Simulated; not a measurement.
# CN on Cr(110): change of the work function

How does CN on the longbridge site change the work function of Cr(110) as the layer fills?

Program: an electronic-structure code. Level of theory: plane-wave DFT, PBEsol, built-in PAW, in the first sound run; inputs show where later runs differ. Results are calculated unless marked as measured.

**1. The starting structure**

The cell holds 4 atoms: 4 Cr. Cell: a = 2.494 Å, b = 2.494 Å, c = 24.109 Å, α = 90.0°, β = 90.0°, γ = 70.5°. Vacuum lies along c.

**2. The clean slab**

The bare slab comes first, as the zero from which every change is counted. The two lowest layers are held at bulk places and the upper ones relax. The dipole correction removes the false field that a one-sided slab makes across the periodic vacuum, so each face gets a flat vacuum level of its own.

Input file input.yaml:

```yaml
crystal:
  lattice:
    - [2.0364675298, -1.44, 0.0]
    - [2.0364675298, 1.44, 0.0]
    - [0.0, 0.0, 24.1094025895]
  atoms:
    - { symbol: Cr, position: [0.0, 0.0, 0.3732983415] }
    - { symbol: Cr, position: [0.5, 0.5, 0.4577661138] }
    - { symbol: Cr, position: [0.0, 0.0, 0.5422338862] }
    - { symbol: Cr, position: [0.5, 0.5, 0.6267016585] }
kpoints:
  mp_grid: { grid: [13, 13, 1] }
hamiltonian:
  xc: pbesol
scf:
  occupations: { method: fermi_dirac, width: 0.1 }
  convergence: { dr2_threshold: 1.0e-08 }
efield:
  axis: 3
  dipole_correction: true
  ramp_position: 0.97
  ramp_width: 0.06
relax:
  f_tol: 0.02
  max_steps: 60
  constraints: [{ sites: [0, 1] }]
output:
  write_potential: true
  write_density: true
  volumetric_format: npy
```

On the command line:

```console
dft run input.yaml --threads 4 --pin off --max-ram 12288MiB --backend cpu --events-out ev --progress --plain --runs-dir out
```

Numbers of over 12 decimals in the logs are rounded to 6 here.

The program printed:

```text
Engine: dft, aarch64-unknown-linux-gnu
Pseudopotentials: kind: paw
Pseudopotential: Cr, paw, valence charge 14, recommended cutoff 420 eV (normal), Cr.paw
Functional definition: PBEsol
  exchange = pbesol_x
  correlation = pbesol_c
Crystal: 4 atoms, lattice volume = 141.402 Å³
Basis set: ecut = 420 eV, 2751 PW (Γ), exchange–correlation on 36×36×324 points (8 copies of the dense FFT grid, shifted against one another)
Bands: 34, of which v1, the nominal top of the filled ones, is band 28 counted from 1 (27 counted from 0)
Symmetry: 4 space group operations
k-points: 49 of 169
Non-local potential: Cr, projectors of the file, l = 0: 3, l = 1: 2, l = 2: 3, l = 3: 1
PAW form: soft (Blöchl's): semilocal exchange-correlation on the pseudo side does not see the compensation charge
PAW frozen core: Cr, regenerated for the run's functional, and the local potential with it (the file was generated under x = pbe(κ = 0.804, μ = 0.219515), c = pbe(β = 0.066725))
PAW one-centre angular grid: Cr, 590 points (default); XC on 64 Gauss nodes
Initial density: superposition of atomic densities (neutral atoms: chi_scale 0, normalization atom), corrected by the library's trained network
Initial wavefunctions: pseudopotential atomic-orbital guess
Functional: x = pbesol(κ = 0.804, μ = 0.123457), c = pbesol(β = 0.046)
SCF iter   1: F=—  HF=-13393.946788 eV  |F-HF|=—  |Δ(HF+E_count)|=         —  Δρ=8.10e-3  dr2=1.19e-1  ethr=1.77e-3  p=0.000 e·Å  D=3.33e-13 V/Å  ΔV_dip=-0.00 eV  dr2_dipole=3.87e-9  V_vac-E_F(+/−)=4.51/4.51 eV  ⟨swp⟩=7.9  Hψ=16631  notcnv=0
efield: sawtooth ramp at fractional position 0.9700 (set: `efield.ramp_position`, or a place that a band, a saddle search or an elastic batch's reference lends), width 0.0600; the density the first Hamiltonian is built on has a dipole p = 0.000 e·Å; the dipole correction subtracts the counter field D = 3.33e-13 V/Å, which shifts the + side's vacuum level by -0.00 eV against the − side's; the planar-averaged density in the ramp window peaks in size at 2.1e-5 e/Å³
automatic band count: the SCF goes on with 40 bands, as 34 were too few: the levels above may hold too much charge
preconditioner: auto → LDOS  [metal: Δε(μ)=0.012 eV  Ē_g=4.043 eV  σ=0.100 eV  W_gap=0.03  n_scr=16 (ndim 8)  ℏωp=15.3 eV  f_vac=0.593  D(μ)=4.60/eV (n_scr^D=18)  β→1.0]
SCF iter   2: F=—  HF=-13393.965643 eV  |F-HF|=—  |Δ(HF+E_count)|=   1.89e-2  Δρ=1.20e-2  dr2=1.49e-1  ethr=2.12e-4  p=0.000 e·Å  D=1.34e-5 V/Å  ΔV_dip=-0.00 eV  dr2_dipole=8.16e-7  V_vac-E_F(+/−)=4.97/4.97 eV  ⟨swp⟩=2.7  Hψ=4595  notcnv=0
SCF iter   3: F=—  HF=-13393.932122 eV  |F-HF|=—  |Δ(HF+E_count)|=   3.35e-2  Δρ=3.00e-3  dr2=8.98e-3  ethr=2.12e-4  p=0.000 e·Å  D=4.44e-6 V/Å  ΔV_dip=-0.00 eV  dr2_dipole=2.10e-7  V_vac-E_F(+/−)=4.90/4.90 eV  ⟨swp⟩=2.4  Hψ=3492  notcnv=0
SCF iter   4: F=—  HF=-13393.930253 eV  |F-HF|=—  |Δ(HF+E_count)|=   1.87e-3  Δρ=4.21e-4  dr2=6.33e-4  ethr=1.60e-5  p=0.000 e·Å  D=1.42e-5 V/Å  ΔV_dip=-0.00 eV  dr2_dipole=3.10e-7  V_vac-E_F(+/−)=4.95/4.95 eV  ⟨swp⟩=2.8  Hψ=3828  notcnv=0
SCF iter   5: F=—  HF=-13393.930230 eV  |F-HF|=—  |Δ(HF+E_count)|=   2.29e-5  Δρ=5.54e-4  dr2=4.67e-4  ethr=1.13e-6  p=0.000 e·Å  D=2.05e-6 V/Å  ΔV_dip=-0.00 eV  dr2_dipole=8.81e-9  V_vac-E_F(+/−)=4.99/4.99 eV  ⟨swp⟩=3.1  Hψ=3899  notcnv=0
SCF iter   6: F=—  HF=-13393.930182 eV  |F-HF|=—  |Δ(HF+E_count)|=   4.78e-5  Δρ=9.53e-5  dr2=1.24e-5  ethr=8.34e-7  p=0.000 e·Å  D=2.85e-6 V/Å  ΔV_dip=-0.00 eV  dr2_dipole=3.25e-8  V_vac-E_F(+/−)=5.00/5.00 eV  ⟨swp⟩=2.1  Hψ=2530  notcnv=0
SCF iter   7: F=—  HF=-13393.930159 eV  |F-HF|=—  |Δ(HF+E_count)|=   2.26e-5  Δρ=3.10e-5  dr2=1.68e-6  ethr=2.21e-8  p=0.000 e·Å  D=8.61e-8 V/Å  ΔV_dip=-0.00 eV  dr2_dipole=5.22e-9  V_vac-E_F(+/−)=5.01/5.01 eV  ⟨swp⟩=3.3  Hψ=3582  notcnv=0
SCF iter   8: F=—  HF=-13393.930133 eV  |F-HF|=—  |Δ(HF+E_count)|=   2.65e-5  Δρ=1.60e-5  dr2=4.86e-7  ethr=3.01e-9  p=-0.000 e·Å  D=-1.04e-6 V/Å  ΔV_dip=0.00 eV  dr2_dipole=4.49e-10  V_vac-E_F(+/−)=5.01/5.01 eV  ⟨swp⟩=2.4  Hψ=2879  notcnv=0
SCF iter   9: F=—  HF=-13393.930133 eV  |F-HF|=—  |Δ(HF+E_count)|=   1.15e-7  Δρ=5.13e-6  dr2=8.56e-8  ethr=8.68e-10  p=0.000 e·Å  D=2.46e-7 V/Å  ΔV_dip=-0.00 eV  dr2_dipole=8.75e-10  V_vac-E_F(+/−)=5.01/5.01 eV  ⟨swp⟩=2.7  Hψ=2970  notcnv=0
SCF iter  10: F=-13393.930133 eV  HF=-13393.930133 eV  |F-HF|=1.10e-8  |Δ(HF+E_count)|=   3.62e-8  Δρ=1.27e-6  dr2=2.16e-9  ethr=1.79e-11  p=-0.000 e·Å  D=-2.02e-7 V/Å  ΔV_dip=0.00 eV  dr2_dipole=3.24e-11  V_vac-E_F(+/−)=5.01/5.01 eV  ⟨swp⟩=8.2  Hψ=12838  notcnv=0
SCF 1 converged in 10 iterations: F = -13393.930133 eV  dr2 = 2.16e-9
  greatest PAW one-centre occupation: 1.000 electrons in one spin orbital (limit 2), on the Cr atom at site 2 (counted from 0), in its partial waves of l = 0
relax step   1: F+E_penalty+E_count = -13393.93013294 eV  Δ(F+E_penalty+E_count) = +0.000e0 eV  max|allowed force component| = 1.038e0 eV/Å  Δτ_max = 0.0000 Å  (10 SCF iters, accepted)
Bands: 40, of which v1, the nominal top of the filled ones, is band 28 counted from 1 (27 counted from 0)
Initial density: handed on by an earlier stage of this run
Initial wavefunctions: those handed on with the density
SCF iter   1: F=—  HF=-13394.167211 eV  |F-HF|=—  |Δ(HF+E_count)|=         —  Δρ=2.84e-2  dr2=4.05e0  ethr=3.10e-3  p=-0.000 e·Å  D=-1.17e-6 V/Å  ΔV_dip=0.00 eV  dr2_dipole=5.91e-1  V_vac-E_F(+/−)=5.00/5.00 eV  ⟨swp⟩=4.9  Hψ=5630  notcnv=0
efield: sawtooth ramp at fractional position 0.9700 (set: `efield.ramp_position`, or a place that a band, a saddle search or an elastic batch's reference lends), width 0.0600; the density the first Hamiltonian is built on has a dipole p = -0.000 e·Å; the dipole correction subtracts the counter field D = -1.17e-6 V/Å, which shifts the + side's vacuum level by +0.00 eV against the − side's; the planar-averaged density in the ramp window peaks in size at 8.4e-6 e/Å³
preconditioner: auto → LDOS  [metal: Δε(μ)=0.048 eV  Ē_g=4.145 eV  σ=0.100 eV  W_gap=0.12  n_scr=16 (ndim 8)  ℏωp=15.3 eV  f_vac=0.597  D(μ)=5.09/eV (n_scr^D=18)  β→1.0]
SCF iter   2: F=—  HF=-13394.091442 eV  |F-HF|=—  |Δ(HF+E_count)|=   7.58e-2  Δρ=1.74e-2  dr2=4.85e-1  ethr=3.10e-3  p=0.002 e·Å  D=2.15e-3 V/Å  ΔV_dip=-0.05 eV  dr2_dipole=6.27e-3  V_vac-E_F(+/−)=5.01/5.07 eV  ⟨swp⟩=2.0  Hψ=2813  notcnv=0
SCF iter   3: F=—  HF=-13394.055873 eV  |F-HF|=—  |Δ(HF+E_count)|=   3.56e-2  Δρ=1.08e-2  dr2=1.54e-1  ethr=8.66e-4  p=0.006 e·Å  D=8.30e-3 V/Å  ΔV_dip=-0.20 eV  dr2_dipole=1.03e-3  V_vac-E_F(+/−)=4.83/5.03 eV  ⟨swp⟩=2.4  Hψ=3430  notcnv=0
[...]
SCF iter   9: F=—  HF=-13394.036182 eV  |F-HF|=—  |Δ(HF+E_count)|=   1.52e-5  Δρ=1.62e-5  dr2=9.89e-7  ethr=7.55e-9  p=0.004 e·Å  D=4.78e-3 V/Å  ΔV_dip=-0.12 eV  dr2_dipole=1.75e-7  V_vac-E_F(+/−)=4.91/5.03 eV  ⟨swp⟩=2.2  Hψ=2804  notcnv=0
SCF iter  10: F=—  HF=-13394.036183 eV  |F-HF|=—  |Δ(HF+E_count)|=   4.21e-7  Δρ=7.17e-6  dr2=9.04e-8  ethr=1.77e-9  p=0.004 e·Å  D=4.76e-3 V/Å  ΔV_dip=-0.11 eV  dr2_dipole=4.41e-9  V_vac-E_F(+/−)=4.91/5.03 eV  ⟨swp⟩=2.1  Hψ=2397  notcnv=0
SCF iter  11: F=—  HF=-13394.036183 eV  |F-HF|=—  |Δ(HF+E_count)|=   6.69e-8  Δρ=2.71e-6  dr2=1.75e-8  ethr=1.61e-10  p=0.004 e·Å  D=4.75e-3 V/Å  ΔV_dip=-0.11 eV  dr2_dipole=4.78e-13  V_vac-E_F(+/−)=4.91/5.03 eV  ⟨swp⟩=2.9  Hψ=3500  notcnv=0
SCF iter  12: F=-13394.036183 eV  HF=-13394.036183 eV  |F-HF|=4.73e-9  |Δ(HF+E_count)|=   1.30e-8  Δρ=6.33e-7  dr2=1.82e-9  ethr=1.79e-11  p=0.004 e·Å  D=4.75e-3 V/Å  ΔV_dip=-0.11 eV  dr2_dipole=4.14e-10  V_vac-E_F(+/−)=4.91/5.03 eV  ⟨swp⟩=9.4  Hψ=11495  notcnv=0
SCF 2 converged in 12 iterations: F = -13394.036183 eV  dr2 = 1.82e-9
relax step   2: F+E_penalty+E_count = -13394.03618297 eV  Δ(F+E_penalty+E_count) = -1.061e-1 eV  max|allowed force component| = 4.713e-1 eV/Å  Δτ_max = 0.1688 Å  (12 SCF iters, accepted)
iter 1 solved again at ethr=1.46e-3 eV; its pass at ethr=3.10e-3 eV (dr2=8.16e-1 eV) is discarded
SCF iter   1: F=—  HF=-13394.090337 eV  |F-HF|=—  |Δ(HF+E_count)|=         —  Δρ=1.42e-2  dr2=7.73e-1  ethr=1.46e-3  p=0.004 e·Å  D=4.75e-3 V/Å  ΔV_dip=-0.11 eV  dr2_dipole=4.06e-2  V_vac-E_F(+/−)=4.92/5.04 eV  ⟨swp⟩=1.1  Hψ=7071  notcnv=0
efield: sawtooth ramp at fractional position 0.9700 (set: `efield.ramp_position`, or a place that a band, a saddle search or an elastic batch's reference lends), width 0.0600; the density the first Hamiltonian is built on has a dipole p = 0.004 e·Å; the dipole correction subtracts the counter field D = 4.75e-3 V/Å, which shifts the + side's vacuum level by -0.11 eV against the − side's; the planar-averaged density in the ramp window peaks in size at 2.3e-6 e/Å³
preconditioner: auto → LDOS  [metal: Δε(μ)=0.017 eV  Ē_g=4.195 eV  σ=0.100 eV  W_gap=0.04  n_scr=16 (ndim 8)  ℏωp=15.3 eV  f_vac=0.601  D(μ)=4.75/eV (n_scr^D=18)  β→1.0]
SCF iter   2: F=—  HF=-13394.070893 eV  |F-HF|=—  |Δ(HF+E_count)|=   1.94e-2  Δρ=9.73e-3  dr2=1.77e-1  ethr=1.38e-3  p=0.005 e·Å  D=6.53e-3 V/Å  ΔV_dip=-0.16 eV  dr2_dipole=1.99e-5  V_vac-E_F(+/−)=4.89/5.05 eV  ⟨swp⟩=2.0  Hψ=2526  notcnv=0
SCF iter   3: F=—  HF=-13394.059120 eV  |F-HF|=—  |Δ(HF+E_count)|=   1.18e-2  Δρ=4.99e-3  dr2=3.51e-2  ethr=3.15e-4  p=0.007 e·Å  D=9.03e-3 V/Å  ΔV_dip=-0.22 eV  dr2_dipole=1.61e-4  V_vac-E_F(+/−)=4.82/5.04 eV  ⟨swp⟩=2.0  Hψ=3137  notcnv=0
SCF iter   4: F=—  HF=-13394.055531 eV  |F-HF|=—  |Δ(HF+E_count)|=   3.59e-3  Δρ=5.81e-4  dr2=1.49e-3  ethr=6.27e-5  p=0.006 e·Å  D=7.90e-3 V/Å  ΔV_dip=-0.19 eV  dr2_dipole=2.93e-4  V_vac-E_F(+/−)=4.85/5.04 eV  ⟨swp⟩=2.1  Hψ=3075  notcnv=0
SCF iter   5: F=—  HF=-13394.055362 eV  |F-HF|=—  |Δ(HF+E_count)|=   1.70e-4  Δρ=2.19e-4  dr2=4.27e-4  ethr=2.67e-6  p=0.006 e·Å  D=7.86e-3 V/Å  ΔV_dip=-0.19 eV  dr2_dipole=1.25e-4  V_vac-E_F(+/−)=4.85/5.04 eV  ⟨swp⟩=2.2  Hψ=2639  notcnv=0
SCF iter   6: F=—  HF=-13394.055394 eV  |F-HF|=—  |Δ(HF+E_count)|=   3.23e-5  Δρ=3.24e-4  dr2=1.91e-4  ethr=7.63e-7  p=0.006 e·Å  D=7.87e-3 V/Å  ΔV_dip=-0.19 eV  dr2_dipole=1.85e-5  V_vac-E_F(+/−)=4.85/5.04 eV  ⟨swp⟩=2.0  Hψ=2668  notcnv=0
SCF iter   7: F=—  HF=-13394.055380 eV  |F-HF|=—  |Δ(HF+E_count)|=   1.35e-5  Δρ=1.46e-4  dr2=3.24e-5  ethr=3.41e-7  p=0.006 e·Å  D=7.84e-3 V/Å  ΔV_dip=-0.19 eV  dr2_dipole=8.98e-7  V_vac-E_F(+/−)=4.84/5.03 eV  ⟨swp⟩=2.0  Hψ=2465  notcnv=0
SCF iter   8: F=—  HF=-13394.055320 eV  |F-HF|=—  |Δ(HF+E_count)|=   6.09e-5  Δρ=3.00e-5  dr2=1.93e-6  ethr=5.78e-8  p=0.006 e·Å  D=7.88e-3 V/Å  ΔV_dip=-0.19 eV  dr2_dipole=9.48e-8  V_vac-E_F(+/−)=4.84/5.03 eV  ⟨swp⟩=2.1  Hψ=2607  notcnv=0
SCF iter   9: F=—  HF=-13394.055308 eV  |F-HF|=—  |Δ(HF+E_count)|=   1.21e-5  Δρ=2.20e-5  dr2=9.77e-7  ethr=3.45e-9  p=0.006 e·Å  D=7.88e-3 V/Å  ΔV_dip=-0.19 eV  dr2_dipole=8.50e-8  V_vac-E_F(+/−)=4.84/5.03 eV  ⟨swp⟩=3.3  Hψ=4136  notcnv=0
SCF iter  10: F=—  HF=-13394.055308 eV  |F-HF|=—  |Δ(HF+E_count)|=   4.40e-8  Δρ=7.34e-6  dr2=7.58e-8  ethr=1.74e-9  p=0.006 e·Å  D=7.88e-3 V/Å  ΔV_dip=-0.19 eV  dr2_dipole=2.62e-9  V_vac-E_F(+/−)=4.84/5.03 eV  ⟨swp⟩=1.8  Hψ=2270  notcnv=0
SCF iter  11: F=-13394.055308 eV  HF=-13394.055308 eV  |F-HF|=3.59e-9  |Δ(HF+E_count)|=   2.72e-8  Δρ=1.58e-6  dr2=8.12e-9  ethr=1.79e-11  p=0.006 e·Å  D=7.88e-3 V/Å  ΔV_dip=-0.19 eV  dr2_dipole=4.69e-10  V_vac-E_F(+/−)=4.84/5.03 eV  ⟨swp⟩=8.4  Hψ=13235  notcnv=0
SCF 3 converged in 11 iterations: F = -13394.055308 eV  dr2 = 8.12e-9
relax step   3: F+E_penalty+E_count = -13394.05530757 eV  Δ(F+E_penalty+E_count) = -1.912e-2 eV  max|allowed force component| = 1.846e-2 eV/Å  Δτ_max = 0.0927 Å  (11 SCF iters, accepted)
NSCF: frozen V_eff on 49 k-points
the band table was solved once a step of the walk had ended and its energy, with any forces and stress, was formed, with the checks that follow a solve (8650 applications of the Hamiltonian). They found nothing against the state; the energy, forces and stress were not computed again (output.eigenvalues in the input reference)
SCF converged after 11 iterations
Free energy (F): -13394.055308 eV
Harris-Foulkes:  -13394.055308 eV  (|F-HF|=3.59e-9)
Internal energy: -13393.902885 eV  (E = F + TS)
E sigma→0 (E₀):  -13393.979096 eV
Entropy (-TS):   -0.152423 eV (-38.106 meV/atom)
Fermi energy:    3.111212 eV
Dipole field:    D = 0.007910 V/Å  (p = 0.006181 e·Å, saw-weighted, corrected)
Work function:   Φ+ = 4.8436 eV   Φ− = 5.0343 eV
Levels:          The Fermi level and band energies are counted from a zero that moves with the ramp; work functions are not
--- Per-component energies (eV) ---
  E_band       = -1479.966702
  E_kinetic    = 1370.323479
  E_local      = -95389.103378  (includes V_loc(G=0)·N_el)
  E_nonlocal   = 322.850624
  E_hartree    = 46940.954409
  E_xc         = -552.963688
  E_vxc        = -708.335010  (∫ρ·V_xc dr)
  E_paw        = -4669.636802  (= ΣΔE_a)
  E_vpaw       = -957.661787  (= ΣTr[D̂ρ^β])
  E_aug_tail   = 0.001424  (compensation charges beyond the density's cutoff)
  E_efield     = 0.000024  (sawtooth field / dipole correction)
  E_vefield    = 0.037246  (∫n·V_field dr)
  E_ewald      = 38583.031024
  E_core_change = 0.639998  (= ΣΔE_core)
  E_smearing   = -0.152423  (= −TS)
  E_closure    = 0.000000  (closes the sum)
  Σ components = -13394.055308   (vs F -13394.055308, Δ=0.00e0)
--- Forces (eV/Å), atoms counted from 1 ---
  atom   1  Cr     0.00000000     0.00000000     0.93592893
  atom   2  Cr    -0.00000000     0.00000000    -0.97016317
  atom   3  Cr     0.00000000     0.00000000     0.01574952
  atom   4  Cr     0.00000000     0.00000000     0.01846097
  max |Σ_I F_I| component: 2.38e-5 eV/Å
--- Band table (eV; the first three rows and the last of 49) ---
  k-point 0: bands = [... 24 lower, 2.1368, 2.1972, 2.2680, 2.3046, 3.0546, 3.3462, 3.9141, 3.9670, ... 8 higher]
  k-point 1: bands = [... 24 lower, 1.9653, 2.2026, 2.3628, 2.4983, 2.8261, 3.4498, 3.6229, 3.8299, ... 8 higher]
  k-point 2: bands = [... 24 lower, 1.8847, 2.0322, 2.3181, 2.6537, 2.8993, 2.9542, 3.7267, 3.8013, ... 8 higher]
  k-point 48: bands = [... 24 lower, 1.9500, 3.3049, 3.4730, 3.9480, 4.0692, 4.2948, 4.6134, 5.1260, ... 8 higher]
--- Relaxed structure (3 steps of the walk, 3 accepted, 0 SCFs on fresh bases) ---
  F+E_penalty+E_count = -13394.05530757 eV   max|allowed force component| = 1.846e-2 eV/Å
  atoms:
    - { symbol: Cr, position: [0.0, 0.0, 0.3732983415] }
    - { symbol: Cr, position: [0.500000, 0.500000, 0.4577661138] }
    - { symbol: Cr, position: [-3.040934972939851e-18, -3.040934972939851e-18, 0.539149] }
    - { symbol: Cr, position: [0.500000, 0.500000, 0.615855] }
```

It took 24 s on 4 threads of Arm Neoverse V2, shared host; peak memory 0.55 GiB.

This run has no spin polarisation, although Cr can carry a moment.

The steps of the relaxation:

```csv
step,energy less that of the first step (eV),largest force component (eV/Å)
1,0.0000,1.0375
2,-0.1061,0.4713
3,-0.1252,0.0185
```

The run keeps the 4 symmetry operations that it works with, so distortions that break them were not tested.

The atoms that moved most (Å):

```csv
atom,dx,dy,dz,length
Cr4,0.000,0.000,-0.262,0.262
Cr3,0.000,0.000,-0.074,0.074
```

This step gave:

```
energy at zero smearing        : -13393.9791 eV
work function, upper face      : 4.844 eV
work function, lower face      : 5.034 eV
dipole along the normal        : 0.006181 e·Å
step between the vacuum levels : -0.1907 eV
```

Running mean over 2.036 Å of the planar mean; the ramp of the sawtooth is left out. The electron's electrostatic potential energy less the Fermi level by z:

z (Å), electron's electrostatic potential energy less the Fermi level (eV) and a bar from the least value:
```
      3.0        5.0 ##############################
      3.5        5.0 ##############################
      4.0        5.0 ##############################
      4.5        5.0 ##############################
      5.0        5.0 ##############################
      5.5        5.0 ##############################
      6.0        4.9 ##############################
      6.5        4.7 #############################
      7.0        4.0 ############################
      7.5        1.5 ########################
      8.0       -3.2 ###############
      8.5       -7.7 #######
      9.0       -9.5 ####
      9.5       -9.7 ###
     10.0       -9.7 ###
     10.5       -9.8 ###
     11.0       -9.9 ###
     11.5      -10.3 ##
     12.0      -10.6 ##
     12.5      -10.4 ##
     13.0      -10.3 ##
     13.5      -11.2 #
     14.0      -11.5 
     14.5      -10.7 #
     15.0       -9.4 ####
     15.5       -6.6 #########
     16.0       -1.8 ##################
     16.5        2.4 #########################
     17.0        4.1 ############################
     17.5        4.6 #############################
     18.0        4.8 ##############################
     18.5        4.8 ##############################
     19.0        4.8 ##############################
     19.5        4.8 ##############################
     20.0        4.8 ##############################
     20.5        4.8 ##############################
     21.0        4.8 ##############################
```

The relaxation took 3 steps and lowered the energy by 0.13 eV; the largest force on the free atoms ends at 0.018 eV/Å.

The work function of the upper face is 4.84 eV.

(Continued in part 2 of 5.)

[Logs are printed without paths, hosts, clocks, repeated set-up lines and the standing remarks that a program may print on its own settings, such as how far it seeks lower states.]

[Hosts, paths, dates, database ids (printed as entryN), source tags and the programs' standing remarks are cut or masked in the printed files.]

[Maps of the electrostatic potential energy from the program leave out the sawtooth potential of an applied field or a dipole correction, so their vacuum need not be flat; planar profiles and work functions include it.]
